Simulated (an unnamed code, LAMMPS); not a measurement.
# Settings and their price: amorphous Si0.85C0.15 (148 atoms)

Density of this cell: 2.56 g/cm³. The cell holds 148 atoms: 126 Si and 22 C. Its edges and angles: a = 13.515 Å, b = 13.515 Å, c = 13.515 Å, α = 90.0°, β = 90.0°, γ = 90.0°. 148 atoms (126 Si, 22 C) placed at random at 2.56 g/cm³, melted at 4500 K for 10 ps at fixed volume with the Erhart-Albe potential (Erhart and Albe, Phys. Rev. B 71, 035211 (2005)). Quenched from 4500 K to 100 K at 50 K/ps and fixed volume, held 5 ps.

Geometry: as built.

Reference run: Kohn-Sham DFT, PBE, PAW (set soft_2), plane waves (unnamed code), cutoff 420 eV, Γ point, fermi-dirac smearing of 0.025 eV.

* r.m.s. force component: 0.4932 eV/Å
* pressure: 2.867 GPa
* spacing of highest filled and lowest empty level: 0.0179 eV
* SCF cycles: 9
* time: 56 s on 4 threads of Arm Neoverse V2, shared host

Q: Estimate how much each variant changes the results, and its time and memory.
- functional r2SCAN (500 eV)
- functional LDA
- functional PBEsol

Each row is set against the plane-wave reference (Kohn-Sham DFT, PBE, PAW (set soft_2), plane waves; r.m.s. force component 0.493 eV/Å). Times are for 4 threads of Arm Neoverse V2, shared host. The reference's time includes grids, which some other runs skip.

| run | Δ force, r.m.s. (meV/Å) | share of r.m.s. force (%) | Δ pressure (GPa) | cycles | time | host memory (GiB) |
| --- | --- | --- | --- | --- | --- | --- |
| reference | - | - | - | 9 | 56 s | 3.1 |
| functional r2SCAN (500 eV) | 86.6 | 17.6 | -1.22 | 12 | 2.2 min | 6.4 |
| functional LDA | 61.8 | 12.5 | -4.18 | 9 | 54 s | 2.9 |
| functional PBEsol | 31.0 | 6.29 | -2.28 | 9 | 53 s | 3.1 |

Among the changes of functional, dispersion, potentials or spin set against this reference, functional r2SCAN (500 eV) moves the forces most, by 87 meV/Å r.m.s. (18 %). 

[Hosts, paths, dates, database ids (printed as entryN), source tags and the programs' standing remarks are cut or masked in the printed files.]
